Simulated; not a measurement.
Entries from a set of simulations; values are calculated unless marked as measured.

```cif
data_in3ga5p8
_symmetry_space_group_name_H-M 'R3m:H'
_symmetry_Int_Tables_number 160
_cell_length_a 7.9306
_cell_length_b 7.9306
_cell_length_c 19.4258
_cell_angle_alpha 90.000
_cell_angle_beta 90.000
_cell_angle_gamma 120.000
_cell_volume 1058.08
loop_
_atom_site_label
_atom_site_type_symbol
_atom_site_symmetry_multiplicity
_atom_site_Wyckoff_symbol
_atom_site_fract_x
_atom_site_fract_y
_atom_site_fract_z
_atom_site_occupancy
Ga1 Ga 9 b 0.00068 0.50034 0.50017 1
Ga2 Ga 3 a 0.66667 0.33333 0.83312 1
In1 In 9 b 0.83295 0.16705 0.66698 1
Ga3 Ga 3 a 0.33333 0.66667 0.66649 1
P1 P 9 b 0.83332 0.16668 0.79660 1
P2 P 3 a 0.33333 0.66667 0.79177 1
P3 P 9 b 0.01416 0.50708 0.62160 1
P4 P 3 a 0.00000 0.00000 0.61928 1
_calc_subject 'In3Ga5P8 (In on 38 % of the Ga sites, one arrangement): unfolded bands'
_calc_method 'DFT, LDA, plane-wave PAW, scalar-relativistic; PAW set soft_1'
_calc_program 'unnamed code'
_calc_settings_of_one_run 'cutoff 420 eV, 4×4×4 k-mesh, Fermi-Dirac occupations, smearing width 0.02 eV, photon energies (21.2, 150, 1486.7, 5950) eV, gaussian fwhm 0.2 eV, lorentzian fwhm at zero 0.2 eV, lorentzian slope 0.03 eV per eV, sample temperature 20 K, light linear, emission gaussian fwhm 0.2 eV, DOS method Gaussian, spectral half width 0.05 eV, supercell matrix ([2, 0, 0], [0, 2, 0], [0, 0, 2]), paw, PAW set soft 1'
_calc_cost '2 runs, 73 s in all on 4 threads of Arm Neoverse V2, shared host (the runs of this entry)'
_calc_notes 'The structure was built from a prototype and need not be the compound’s stable phase. At 1486.7 eV the valence spectrum has its highest listed peaks within 13 eV at 2.4 eV (mixed, P 3p leading), 3.1 eV (mixed, P 3p leading), 6.3 eV (mixed, Ga 4s leading), 9.9 eV (P 3s) and 10.1 eV (P 3s), and the deeper In 4d line at 14.2 eV is higher still (without the spin–orbit splitting that a measurement shows). Spin–orbit coupling is left out, which matters for the heavy atoms here. Semilocal Kohn–Sham gaps are too small.'
_calc_least_gap_of_the_main_run_on_its_meshes_and_path '0.73 eV'
_calc_valence_top_among_the_solved_points '0.00 eV, weight 0.90 at (0.00, 0.00, 0.00) of the small cell's zone'
_calc_conduction_bottom_among_the_solved_points '0.72 eV, weight 0.64 at (0.00, 0.00, 0.00) of the small cell's zone'
_calc_weight_of_the_stored_levels_near_the_edges_6_ev_each_way_at_most_held_by_levels_of_under_half_a_state '35 %, in 14.8 levels a point'
_calc_strongest_listed_peak_within_13_ev_of_the_zero_at_1486p7_ev '10.1 eV binding, mostly P 3s'
_calc_strongest_listed_peak_within_13_ev_of_the_zero_at_21p2_ev '2.4 eV binding, mostly P 3p'
```

[Logs are printed without paths, hosts, clocks, repeated set-up lines and the standing remarks that a program may print on its own settings, such as how far it seeks lower states.]

[Hosts, paths, dates, database ids (printed as entryN), source tags and the programs' standing remarks are cut or masked in the printed files.]

[Maps of the electrostatic potential energy from the program leave out the sawtooth potential of an applied field or a dipole correction, so their vacuum need not be flat; work functions include it.]
